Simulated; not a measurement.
**LaGaS3 (model cell, started as cubic perovskite with Ga in the octahedra): phonons and vibrational spectra**

The structure is cubic, space group Pm-3m (No. 221). The conventional cell has a = 4.679 Å, b = 4.679 Å, c = 4.679 Å, α = 90.00°, β = 90.00°, γ = 90.00°. Nearest to La lie 12 S at 3.31 Å. Nearest to Ga lie 6 S at 2.34 Å. Nearest to S lie 2 Ga at 2.34 Å and 4 La at 3.31 Å. Farther neighbours and most contacts between anions are not listed.

```
La Ga S
1.0
     4.67859    0.00000    0.00000
     0.00000    4.67859    0.00000
     0.00000    0.00000    4.67859
La Ga S
1 1 3
Direct
  0.00000 0.00000 0.00000
  0.50000 0.50000 0.50000
  0.50000 0.50000 0.00000
  0.50000 0.00000 0.50000
  0.00000 0.50000 0.50000
```

```
method                                                  : DFT PBEsol, scalar-relativistic, plane waves, PAW; PAW set soft_1
program                                                 : unnamed code
settings of one run                                     : cutoff 420 eV, 8×8×8 k-mesh, 4×4×4 q-mesh, Methfessel-Paxton occupations, smearing width 0.2 eV, PAW set soft 1
cost                                                    : 2 runs, 11 min in all on 8 threads of Arm Neoverse V1, shared host (the runs of this entry)
notes                                                   : The structure was built from a prototype and need not be the compound’s stable phase. The program’s warnings: eigensolver not converged and vibrations at or below zero. With no gap, or one that is small against the smearing, the frequencies hang on the k mesh and the smearing, most of all near Kohn anomalies. Spin-orbit coupling is left out, which can matter for the heavy elements here. The PAW files were made for PBE and serve the other functionals too. A phonon run warned that its eigensolver left some bands unconverged in a pass. The starting cell was built on a prototype and not taken from a measurement, so the phase need not exist. [rest of the remark cut]
space group (within 0.01 Å)                             : Pm-3m
volume per atom                                         : 20.5 Å³
electronic character                                    : no gap on this mesh
highest optical mode at the zone centre (no LO-TO term) : 357 cm⁻¹
lowest optical zone-centre mode                         : -102 cm⁻¹
lowest mode on the q mesh (acoustic modes at Γ apart)   : -185 cm⁻¹
highest frequency on the path or at a solved wavevector : 431 cm⁻¹
imaginary modes on the 4×4×4 q mesh                     : yes
```

Modes are clearly imaginary (beyond 10i cm⁻¹) at 10 of the 10 irreducible wavevectors, most at q = (-0.5, -0.5, -0.5) (185.0i cm⁻¹), so this structure is not a minimum of the energy. The optical modes at Γ span -102 to 357 cm⁻¹ (negative means imaginary).

[Logs are printed without paths, hosts, clocks, repeated set-up lines and the standing remarks that a program may print on its own settings, such as how far it seeks lower states.]

[Hosts, paths, dates, database ids (printed as entryN), source tags and the programs' standing remarks are cut or masked in the printed files.]
